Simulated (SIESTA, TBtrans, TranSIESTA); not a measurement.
# 3 Zr atoms in an Al chain (relaxed at zero bias, lead layers held): electron transport, part 5 of 6

Aim: the current through 3 Zr atoms in an Al chain (relaxed at zero bias, lead layers held) as the bias grows, with the potential solved under bias. The current runs along the third cell vector; the first and last atoms are layers of the leads.

SIESTA 5.4.2, TranSIESTA 5.4.2 and TBtrans 5.4.2; PBE, numerical atomic orbitals (DZP), PseudoDojo norm-conserving files converted to PSML; Green functions with half-infinite leads (the session's first sound run).

So far, transmission at the Fermi level: step 5 (T(E) at 0 V) 1.56; step 7 (bias 0.1 V) 1.58. Also open channels of the lead: step 5 2.00.

## (9) Transmission and current under bias, bias 0.2 V

This step: PBE, numerical atomic orbitals (DZP), PseudoDojo norm-conserving files converted to PSML; open system by non-equilibrium Green functions (TBtrans 5.4.2).

The input, TBT.fdf:

```
TS.Voltage 0.2 eV
%block TBT.k
  1 0 0 0.0
  0 1 0 0.0
  0 0 1 0.0
%endblock TBT.k
%block TBT.Contour.line
  from -2.0125 eV to 2.0125 eV
  delta 0.025 eV
  method mid-rule
%endblock TBT.Contour.line
TBT.T.Bulk true
TBT.DOS.Gf true
TBT.T.Eig 3
TBT.Elecs.Eta 0.0001 eV
TBT.DOS.A true
TBT.Current.Orb true
%include DEV.fdf
```

Started as:

```
> OMP_NUM_THREADS=1 mpirun -n 4 tbtrans TBT.fdf > main.tbt0.2.out
```

Output:

```text
[set-up: chosen lines alone; mixer, timer, moment and ruler lines and repeats of a warning are left out throughout]
                           *  WELCOME TO TBtrans  *
reinit: Reading from file TBT.fdf
reinit: System Label: DEV
tbt: Number of transport k-points = 1
tbt: Electronic temperature (reference)             =  300.0000 K
tbt: Voltage                                        =    0.2000 Volts
tbt:           >> Electrodes <<
tbt: >> Left
tbt:   Chemical shift                               =    0.100000 eV
tbt:   Electronic temperature                       =  300.000000 K
[...]
tbt:   Electronic temperature                       =  300.000000 K
tbt:   Electrode self-energy imaginary Eta          =  0.1000E-03 eV
ts:              >> TBtrans contour <<
 Left principal cell is perfect!
 Right principal cell is perfect!
Region (7): [A]-device
  [ 5 -- 11 ]
  [ 1 -- 4 ]
  [ 5 -- 8 ]
  [ 12 -- 15 ]
  [ 8 -- 11 ]
Region (3): [TRI] device region
tbt: [memory] sum of electrode and sparse: 986.652 kB
tbt: Estimated file size of DEV.TBT.nc: 5.890 MB
[...]
Currents (ensure entire Fermi function window):
Left -> Right, V [V] / I [A]: 0.200000     V / 0.124676E-04 A
Left -> Right, V [V] / P [W]: 0.200000     V / -.122648E-05 W
```

Elapsed: 1.2 s, on 4 MPI ranks of Arm Neoverse V2, shared host; peak memory 0.19 GiB.

One spin; bias 0.2 V; set to 0 where a lead has no channel. The transmission by energy, zero at the mean Fermi level:

| energy (eV) | transmission |
| --- | --- |
| -2.000 | 0.772 |
| -1.900 | 0.885 |
| -1.800 | 0.966 |
| -1.700 | 1.000 |
| -1.600 | 0.978 |
| -1.500 | 0.894 |
| -1.400 | 0.633 |
| -1.300 | 0 |
| -1.200 | 0 |
| -1.100 | 0 |
| -1.000 | 0 |
| -0.900 | 0 |
| -0.800 | 0 |
| -0.700 | 0 |
| -0.600 | 0 |
| -0.500 | 0 |
| -0.400 | 0 |
| -0.300 | 0 |
| -0.200 | 1.35 |
| -0.100 | 1.56 |
| 0.000 | 1.62 |
| 0.100 | 1.64 |
| 0.200 | 1.65 |
| 0.300 | 1.65 |
| 0.400 | 1.65 |
| 0.500 | 1.62 |
| 0.600 | 1.56 |
| 0.700 | 1.46 |
| 0.800 | 1.30 |
| 0.900 | 1.07 |
| 1.000 | 0.809 |
| 1.100 | 0.577 |
| 1.200 | 0.379 |
| 1.300 | 0.243 |
| 1.400 | 0.162 |
| 1.500 | 0.119 |
| 1.600 | 0.0949 |
| 1.700 | 0.0772 |
| 1.800 | 0.0542 |
| 1.900 | 0.0209 |
| 2.000 | 0.0226 |

The current is 24.9 μA for both spins, so I/V is 1.61 G0. TBtrans prints one spin, half of that. By hand: Landauer's sum over the window from -0.1 to 0.1 eV: T at five even points is 1.56, 1.60, 1.62, 1.63, 1.64, Simpson's rule gives a mean of 1.62, and I ≈ 77.48 µS × 1.62 × 0.2 V = 25.0 μA, with sharp Fermi edges.

## (10) Self-consistent junction under bias, bias 0.4 V

This step: PBE, numerical atomic orbitals (DZP), PseudoDojo norm-conserving files converted to PSML; open system by non-equilibrium Green functions (TranSIESTA 5.4.2).

The bias moves on to 0.4 V from the last converged density.

The input, DEV.fdf:

```
SystemLabel DEV
NumberOfAtoms 15
NumberOfSpecies 2
%block ChemicalSpeciesLabel
  1 13 Al
  2 40 Zr
%endblock ChemicalSpeciesLabel
LatticeConstant 1.0 Ang
%block LatticeVectors
  9.000000 0.000000 0.000000
  0.000000 9.000000 0.000000
  0.000000 0.000000 36.549600
%endblock LatticeVectors
AtomicCoordinatesFormat Ang
%block AtomicCoordinatesAndAtomicSpecies
  4.500000 4.500000 1.200000 1
  4.500000 4.500000 3.600000 1
  4.500000 4.500000 6.000000 1
  4.500000 4.500000 8.400000 1
  4.500000 4.500000 10.809739 1
  4.500000 4.500000 13.265421 1
  4.500000 4.500000 15.827312 2
  4.500000 4.500000 18.274767 2
  4.500000 4.500000 20.722246 2
  4.500000 4.500000 23.284153 1
  4.500000 4.500000 25.739851 1
  4.500000 4.500000 28.149600 1
  4.500000 4.500000 30.549600 1
  4.500000 4.500000 32.949600 1
  4.500000 4.500000 35.349600 1
%endblock AtomicCoordinatesAndAtomicSpecies
XC.Functional GGA
XC.Authors PBE
PAO.BasisSize DZP
PAO.EnergyShift 0.01 Ry
PAO.SplitNorm 0.15
Mesh.Cutoff 300 Ry
ElectronicTemperature 300 K
Spin non-polarized
MaxSCFIterations 120
SCF.MustConverge true
SCF.DM.Tolerance 0.002
SCF.H.Tolerance 0.03 eV
TS.SCF.DM.Tolerance 0.0001
TS.SCF.H.Tolerance 3.675e-04 Ry
SCF.Mixer.Method Pulay
SCF.Mixer.Weight 0.1
SCF.Mixer.History 4
WriteMullikenPop 1
%block kgrid.MonkhorstPack
  1 0 0 0.0
  0 1 0 0.0
  0 0 5 0.0
%endblock kgrid.MonkhorstPack
%block TS.Elecs
  Left
  Right
%endblock TS.Elecs
%block TS.Elec.Left
  HS ELEC.TSHS
  DM-init bulk
  chemical-potential Left
  semi-inf-direction -A3
  electrode-position 1
  bulk true
  Eta 0.0001 eV
  Out-of-core true
  tbt.Out-of-core false
%endblock TS.Elec.Left
%block TS.Elec.Right
  HS ELEC.TSHS
  DM-init bulk
  chemical-potential Right
  semi-inf-direction +A3
  electrode-position end -1
  bulk true
  Eta 0.0001 eV
  Out-of-core true
  tbt.Out-of-core false
%endblock TS.Elec.Right
%block TS.ChemPots
  Left
  Right
%endblock TS.ChemPots
%block TS.ChemPot.Left
  mu V/2
  contour.eq
    begin
      C-Left
      T-Left
    end
%endblock TS.ChemPot.Left
%block TS.Contour.C-Left
  part circle
  from -70.0 eV + V/2 to -10 kT + V/2
  points 40
  method g-legendre
%endblock TS.Contour.C-Left
%block TS.Contour.T-Left
  part tail
  from prev to inf
  points 10
  method g-fermi
%endblock TS.Contour.T-Left
%block TS.ChemPot.Right
  mu -V/2
  contour.eq
    begin
      C-Right
      T-Right
    end
%endblock TS.ChemPot.Right
%block TS.Contour.C-Right
  part circle
  from -70.0 eV - V/2 to -10 kT - V/2
  points 40
  method g-legendre
%endblock TS.Contour.C-Right
%block TS.Contour.T-Right
  part tail
  from prev to inf
  points 10
  method g-fermi
%endblock TS.Contour.T-Right
TS.Elecs.Neglect.Principal true
TS.Contours.Eq.Pole 2.5 eV
%block TS.Contours.nEq
  neq
%endblock TS.Contours.nEq
%block TS.Contour.nEq.neq
  part line
  from -|V|/2 - 5 kT to |V|/2 + 5 kT
  delta 0.02 eV
  method mid-rule
%endblock TS.Contour.nEq.neq
SaveElectrostaticPotential true
DM.UseSaveDM true
SolutionMethod transiesta
TS.Voltage 0.4 eV
TS.SCF.dQ.Converge false
TS.Contours.nEq.Eta 0.005 eV
```

Started as:

```
> OMP_NUM_THREADS=1 mpirun -n 4 siesta DEV.fdf > main.scf0.4.out
```

Output:

```text
[...]
initatomlists: Number of atoms, orbitals, and projectors:     15   213   270
siesta: k-grid: Number of k-points = 3
ts: Voltage                                         =    0.4000 Volts
Attempting to read DM, EDM from TSDE file... Succeeded...
InitMesh: MESH = 96 x 96 x 384 = 3538944
[...]
iscf     Eharris(eV)        E_KS(eV)     FreeEng(eV)     dDmax    Ef(eV) dHmax(eV)
[...]
ts-scf:   51    -5092.925228    -5092.932888    -5092.932888  0.000553 -3.986790  0.007776
ts-q:    46.722    10.712     1.215    10.712     1.307 -0.433E-01
[...]
ts-q:    46.722    10.712     1.215    10.712     1.307 -0.433E-01
ts-scf:   54    -5092.930789    -5092.930471    -5092.930471  0.000050 -3.986790  0.004123
[...]
SCF Convergence by DM+H criterion
max |DM_out - DM_in|         :     0.0000504641
max |H_out - H_in|      (eV) :     0.0041231990
     Q(TS) - Q(dev)          :    -0.0432649607
SCF cycle converged after 54 iterations
Total charge                  [Q]  :     71.95674
Excess charge                [dQ]  : -4.32650E-02
siesta:         Total =   -4847.151893
siesta:         Fermi =      -3.986790
dhscf: Vacuum level (max, mean) =    0.107868   -0.397425 eV
Job completed
```

Wall time 58 s (4 MPI ranks); peak memory 1.3 GiB.

Electrostatic, mean over the points within 1.5 Å of the atoms' projections. Potential energy less that at 0 V, bias 0.4 V against z:

| z (Å) | potential energy less that at 0 V, bias 0.4 V (eV) |
| --- | --- |
| 0 | 0.200 |
| 1 | 0.188 |
| 2 | 0.176 |
| 3 | 0.163 |
| 4 | 0.150 |
| 5 | 0.138 |
| 6 | 0.130 |
| 7 | 0.135 |
| 8 | 0.162 |
| 9 | 0.161 |
| 10 | 0.0553 |
| 11 | -0.0512 |
| 12 | 0.00784 |
| 13 | 0.0206 |
| 14 | -0.0217 |
| 15 | 0.0627 |
| 16 | 0.369 |
| 17 | 0.00223 |
| 18 | 0.185 |
| 19 | 0.0443 |
| 20 | 0.105 |
| 21 | 0.263 |
| 22 | 0.0655 |
| 23 | 0.0111 |
| 24 | -0.0598 |
| 25 | -0.0815 |
| 26 | -0.148 |
| 27 | -0.195 |
| 28 | -0.202 |
| 29 | -0.180 |
| 30 | -0.161 |
| 31 | -0.157 |
| 32 | -0.160 |
| 33 | -0.167 |
| 34 | -0.175 |
| 35 | -0.184 |
| 36 | -0.195 |

The open region is not held to a fixed charge; it ends 0.043 electron under neutrality, which can shift levels. The potential overshoots the leads' levels inside the junction.

## (11) Transmission and current under bias, bias 0.4 V

This step: PBE, numerical atomic orbitals (DZP), PseudoDojo norm-conserving files converted to PSML; open system by non-equilibrium Green functions (TBtrans 5.4.2).

Edit TBT.fdf of step 9 so:

```diff
@@ -1,2 +1,2 @@
-TS.Voltage 0.2 eV
+TS.Voltage 0.4 eV
 %block TBT.k
```

Started as:

```
> OMP_NUM_THREADS=1 mpirun -n 4 tbtrans TBT.fdf > main.tbt0.4.out
```

Output:

```text
[set-up: chosen lines alone; mixer, timer, moment and ruler lines and repeats of a warning are left out throughout]
                           *  WELCOME TO TBtrans  *
reinit: Reading from file TBT.fdf
reinit: System Label: DEV
tbt: Number of transport k-points = 1
tbt: Electronic temperature (reference)             =  300.0000 K
tbt: Voltage                                        =    0.4000 Volts
tbt:           >> Electrodes <<
tbt: >> Left
tbt:   Chemical shift                               =    0.200000 eV
tbt:   Electronic temperature                       =  300.000000 K
[...]
tbt:   Electronic temperature                       =  300.000000 K
tbt:   Electrode self-energy imaginary Eta          =  0.1000E-03 eV
ts:              >> TBtrans contour <<
 Left principal cell is perfect!
 Right principal cell is perfect!
Region (7): [A]-device
  [ 5 -- 11 ]
  [ 1 -- 4 ]
  [ 5 -- 8 ]
  [ 12 -- 15 ]
  [ 8 -- 11 ]
Region (3): [TRI] device region
tbt: [memory] sum of electrode and sparse: 986.652 kB
tbt: Estimated file size of DEV.TBT.nc: 5.890 MB
[...]
Currents (ensure entire Fermi function window):
Left -> Right, V [V] / I [A]: 0.400000     V / 0.249036E-04 A
Left -> Right, V [V] / P [W]: 0.400000     V / -.447282E-05 W
```

Wall time 1.2 s (4 MPI ranks); peak memory 0.19 GiB.

One spin; bias 0.4 V; set to 0 where a lead has no channel. Table of transmission by energy, zero at the mean Fermi level:

| energy (eV) | transmission |
| --- | --- |
| -2.000 | 0.743 |
| -1.900 | 0.862 |
| -1.800 | 0.954 |
| -1.700 | 0.996 |
| -1.675 | 0.996 |
| -1.600 | 0.962 |
| -1.500 | 0.711 |
| -1.400 | 0 |
| -1.300 | 0 |
| -1.200 | 0 |
| -1.100 | 0 |
| -1.000 | 0 |
| -0.900 | 0 |
| -0.800 | 0 |
| -0.700 | 0 |
| -0.600 | 0 |
| -0.500 | 0 |
| -0.400 | 0 |
| -0.300 | 0 |
| -0.200 | 0 |
| -0.100 | 1.80 |
| -0.050 | 1.87 |
| 0.000 | 1.85 |
| 0.100 | 1.76 |
| 0.200 | 1.69 |
| 0.300 | 1.65 |
| 0.400 | 1.62 |
| 0.500 | 1.61 |
| 0.600 | 1.58 |
| 0.700 | 1.53 |
| 0.800 | 1.43 |
| 0.900 | 1.29 |
| 1.000 | 1.08 |
| 1.100 | 0.823 |
| 1.200 | 0.607 |
| 1.300 | 0.411 |
| 1.400 | 0.274 |
| 1.500 | 0.191 |
| 1.600 | 0.145 |
| 1.700 | 0.118 |
| 1.800 | 0.0945 |
| 1.900 | 0.0628 |
| 2.000 | 0.0180 |

The current is 49.8 μA for both spins, so I/V is 1.61 G0. TBtrans prints one spin, half of that. It rests on the potential of the step before, which overshoots the leads' levels, so it shares that doubt. By hand: Landauer's sum over the window from -0.2 to 0.2 eV: T at five even points is 0, 1.80, 1.85, 1.76, 1.69, Simpson's rule gives a mean of 1.64, and I ≈ 77.48 µS × 1.64 × 0.4 V = 50.8 μA, with sharp Fermi edges.

## (12) Self-consistent junction under bias, bias 0.7 V

This step: PBE, numerical atomic orbitals (DZP), PseudoDojo norm-conserving files converted to PSML; open system by non-equilibrium Green functions (TranSIESTA 5.4.2).

The bias moves on to 0.7 V from the last converged density.

Edit DEV.fdf of step 10 so:

```diff
@@ -138,3 +138,3 @@
 SolutionMethod transiesta
-TS.Voltage 0.4 eV
+TS.Voltage 0.7 eV
 TS.SCF.dQ.Converge false
```

Started as:

```
> OMP_NUM_THREADS=1 mpirun -n 4 siesta DEV.fdf > main.scf0.7.out
```

Output:

```text
[...]
initatomlists: Number of atoms, orbitals, and projectors:     15   213   270
siesta: k-grid: Number of k-points = 3
ts: Voltage                                         =    0.7000 Volts
Attempting to read DM, EDM from TSDE file... Succeeded...
InitMesh: MESH = 96 x 96 x 384 = 3538944
[...]
iscf     Eharris(eV)        E_KS(eV)     FreeEng(eV)     dDmax    Ef(eV) dHmax(eV)
[...]
ts-scf:  103    -5093.281544    -5093.281911    -5093.281911  0.000371 -3.986790  0.001624
ts-q:    46.886    10.712     1.014    10.712     1.284 -0.103E+00
[...]
ts-q:    46.886    10.712     1.014    10.712     1.284 -0.103E+00
ts-scf:  106    -5093.282934    -5093.282362    -5093.282362  0.000045 -3.986790  0.000556
[...]
SCF Convergence by DM+H criterion
max |DM_out - DM_in|         :     0.0000449262
max |H_out - H_in|      (eV) :     0.0005560970
     Q(TS) - Q(dev)          :    -0.1033590176
SCF cycle converged after 106 iterations
Total charge                  [Q]  :     71.89664
Excess charge                [dQ]  : -1.03359E-01
siesta:         Total =   -4847.503785
siesta:         Fermi =      -3.986790
dhscf: Vacuum level (max, mean) =    0.257844   -0.431655 eV
Job completed
```

Wall time 1.8 min (4 MPI ranks); peak memory 1.3 GiB.

The potential energy less that at 0 V, bias 0.7 V oscillates, so the rows of the table below give means over windows of 2 Å about each position, cut where the curve ends. Its maxima inside the range that stand out by 2 % of the span (Å: eV): 8.3: 0.232, 13.0: -0.0996, 15.9: 0.780, 18.3: 0.538, 20.7: 0.802, 24.8: -0.199, 31.6: -0.270. Its minima: 6.4: 0.134, 10.9: -0.517, 14.5: -0.128, 17.0: -0.151, 19.5: -0.183, 22.5: -0.314, 27.0: -0.368.

Electrostatic, mean over the points within 1.5 Å of the atoms' projections. The potential energy less that at 0 V, bias 0.7 V by z; means over each step:

z (Å), potential energy less that at 0 V, bias 0.7 V (eV) and a bar from the least value:
```
        0      0.335 ##############################
        2      0.283 ############################
        4      0.204 ########################
        6      0.143 ######################
        8      0.201 ########################
       10     -0.232 #####
       12     -0.260 ####
       14     -0.109 ###########
       16      0.315 #############################
       18      0.238 ##########################
       20      0.239 ##########################
       22     -0.145 #########
       24     -0.251 #####
       26     -0.307 ##
       28     -0.356 
       30     -0.291 ###
       32     -0.272 ####
       34     -0.293 ###
       36     -0.330 #
```

The open region is not held to a fixed charge; it ends 0.10 electron under neutrality, which is much: levels can be shifted. The potential overshoots the leads' levels inside the junction.

## (13) Side by side

Results by setting:

| bias (V) | excess charge of the open region (e) |
| --- | --- |
| 0.1 | -0.0308 |
| 0.2 | -0.0315 |
| 0.4 | -0.0433 |
| 0.7 | -0.103 |

The potential energy less that at 0 V (0.1) oscillates, so the rows of the table below give means over windows of 2.38 Å about each position, cut where the curve ends. Its maxima inside the range that stand out by 2 % of the span (Å: eV): 8.4: 0.0470, 12.5: 0.0176, 15.9: 0.0657, 18.3: 0.0314, 20.6: 0.0371, 30.7: -0.0416. Its minima: 6.0: 0.0407, 11.4: 0.0120, 14.0: -0.0103, 17.2: -8.2e-4, 19.4: -0.0102, 28.1: -0.0496.

The runs together. The potential energy less that at 0 V by z; means over each step:

| z (Å) | 0.1 (eV) | 0.2 (eV) | 0.4 (eV) | 0.7 (eV) |
| --- | --- | --- | --- | --- |
| 1.19 | 0.0478 | 0.0950 | 0.186 | 0.311 |
| 3.57 | 0.0435 | 0.0852 | 0.156 | 0.222 |
| 5.95 | 0.0411 | 0.0789 | 0.133 | 0.147 |
| 8.33 | 0.0451 | 0.0886 | 0.155 | 0.175 |
| 10.71 | 0.0243 | 0.0429 | 6.1e-4 | -0.357 |
| 13.09 | 0.00430 | 0.0117 | 0.00599 | -0.130 |
| 15.47 | 0.0277 | 0.0854 | 0.175 | 0.245 |
| 17.85 | 0.0157 | 0.0525 | 0.104 | 0.188 |
| 20.23 | 0.0157 | 0.0452 | 0.144 | 0.249 |
| 22.61 | 0.00642 | 0.0290 | 0.0323 | -0.271 |
| 24.99 | -0.0234 | -0.0367 | -0.0931 | -0.245 |
| 27.37 | -0.0462 | -0.0958 | -0.193 | -0.361 |
| 29.75 | -0.0436 | -0.0845 | -0.168 | -0.300 |
| 32.13 | -0.0428 | -0.0840 | -0.162 | -0.273 |
| 34.51 | -0.0465 | -0.0923 | -0.180 | -0.303 |

(Part 5 of 6 ends here.)

[Logs are printed without paths, hosts, clocks, repeated set-up lines and the standing remarks that a program may print on its own settings, such as how far it seeks lower states.]

[Hosts, paths, dates, database ids (printed as entryN), source tags and the programs' standing remarks are cut or masked in the printed files.]

[The hand estimate by Mott's formula is printed only where it lies within 25 % of the full integral.]
